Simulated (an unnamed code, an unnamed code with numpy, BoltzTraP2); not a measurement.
# LiBiSe2 (invented, alpha-NaFeO2 type): |S| of electrons against n = N_ionised, fitted and tested on a withheld row

System: LiBiSe2 (invented, alpha-NaFeO2 type), 1 Li, 1 Bi and 2 Se in the cell, space group R-3m. Cell as run: a = 6.814, b = 6.814, c = 6.814 Å, angles 34.5, 34.5, 34.5°, 4 atoms. From the study “What limits the mobility in LiBiSe2 (invented, alpha-NaFeO2 type)”.

Method: DFT LDA, scalar-relativistic, plane waves, PAW (unnamed code). Settings shared by all rows: cutoff 420 eV. The relaxation-time mobilities include in-scattering, computed again from the inputs after a first pass without it. The continuum model cannot tell whether a carrier traps itself on a few atoms, as holes do in many halides and oxides. Two models stand side by side: the polaron model dresses the carrier and counts polar modes alone, while the relaxation-time model keeps the bare mass and adds acoustic and impurity scattering, so their mobilities need not agree. Hellwarth's formula also reads low where kT is well under the phonon energy, by about 3kT/2ħω. These are closed-form models on parabolic, isotropic bands, good for trends.

Parabolic valleys; elastic rates added, polar scattering with in-scattering (Rode's ladder).

Results; the value marked ? is withheld:

| n = N_ionised (cm⁻³) | \|S\| of electrons (μV/K) |
| --- | --- |
| 1.000e15 | 860 |
| 1.000e16 | 662 |
| 1.000e17 | ? |
| 1.000e18 | 277 |
| 1.000e19 | 119 |
| 1.000e20 | 29 |

Fit the rows given and predict the |S| of electrons at n = N_ionised = 1.000e17 cm⁻³.

**Law.** For a non-degenerate semiconductor the Seebeck coefficient moves by (k/e) ln 10 = 198 μV/K for each decade of carriers, a straight line in log10 n. Only rows with |S| over 200 μV/K (a picked bound, near the onset of degeneracy) and past any maximum of |S| are used. In symbols, S = c0 + c1 log10 n, with |S| of electrons in μV/K.

**Fit.** Least squares on 3 rows: the means are 16.3333 for log10 n and 599.667 for the value; the sums about the means are Sxx = 4.66667 and Sxy = -905.667. So c1 = Sxy/Sxx = -194.07 and c0 = 599.667 − c1 × 16.3333 = 3769.5.

| n = N_ionised (cm⁻³) | log10 n | computed | fit | computed − fit |
| --- | --- | --- | --- | --- |
| 1.000e15 | 15 | 860 | 858.5 | 1.5 |
| 1.000e16 | 16 | 662 | 664.4 | -2.4 |
| 1.000e18 | 18 | 277 | 276.2 | 0.8 |

The slope is -194 μV/K a decade, 98 % of the non-degenerate 198.

**Prediction.** At n = N_ionised = 1.000e17 cm⁻³, log10 n = 17, so the law predicts 470.3 μV/K. The computed value is 465 μV/K, 5.3 below the prediction (1.1 % of it). The row lies between fitted rows, so this is an interpolation.

Wall times in the study that this comes from, which may hold more runs than are used here (LDA, LiBiSe2, 4 atoms), all on 2 threads of AMD EPYC 9R45 (Zen 5), shared host:

| program | run | k-mesh | cutoff | dense mesh | runs | wall time |
| --- | --- | --- | --- | --- | --- | --- |
| unnamed code | SCF | 6×6×6 | 420 eV | – | 3 | 1 to 15 s each |
| unnamed code | cell relaxation | 6×6×6 | 420 eV | – | 1 | 4.7 s |
| unnamed code | cell relaxation | 9×9×9 | 420 eV | – | 2 | 4.9 to 8.2 s each |
| unnamed code | SCF, dense-mesh levels and bands, from a saved state | 9×9×9 | 420 eV | 18×18×18 | 1 | 13 s |
| unnamed code | SCF and states at listed k-points, from a saved state | 9×9×9 | 420 eV | – | 3 | 3 to 6.6 s each |
| BoltzTraP2 | BoltzTraP2 interpolation and integration | – | – | 18×18×18 | 1 | 5.1 s |
| unnamed code | relaxation of atoms and states at listed k-points | 6×6×6 | 420 eV | – | 6 | 3.1 to 5.9 s each |
| unnamed code | DFPT phonons | 9×9×9 | 420 eV | – | 1 | 3.5 min |

[Hosts, paths, dates, database ids (printed as entryN), source tags and the programs' standing remarks are cut or masked in the printed files.]
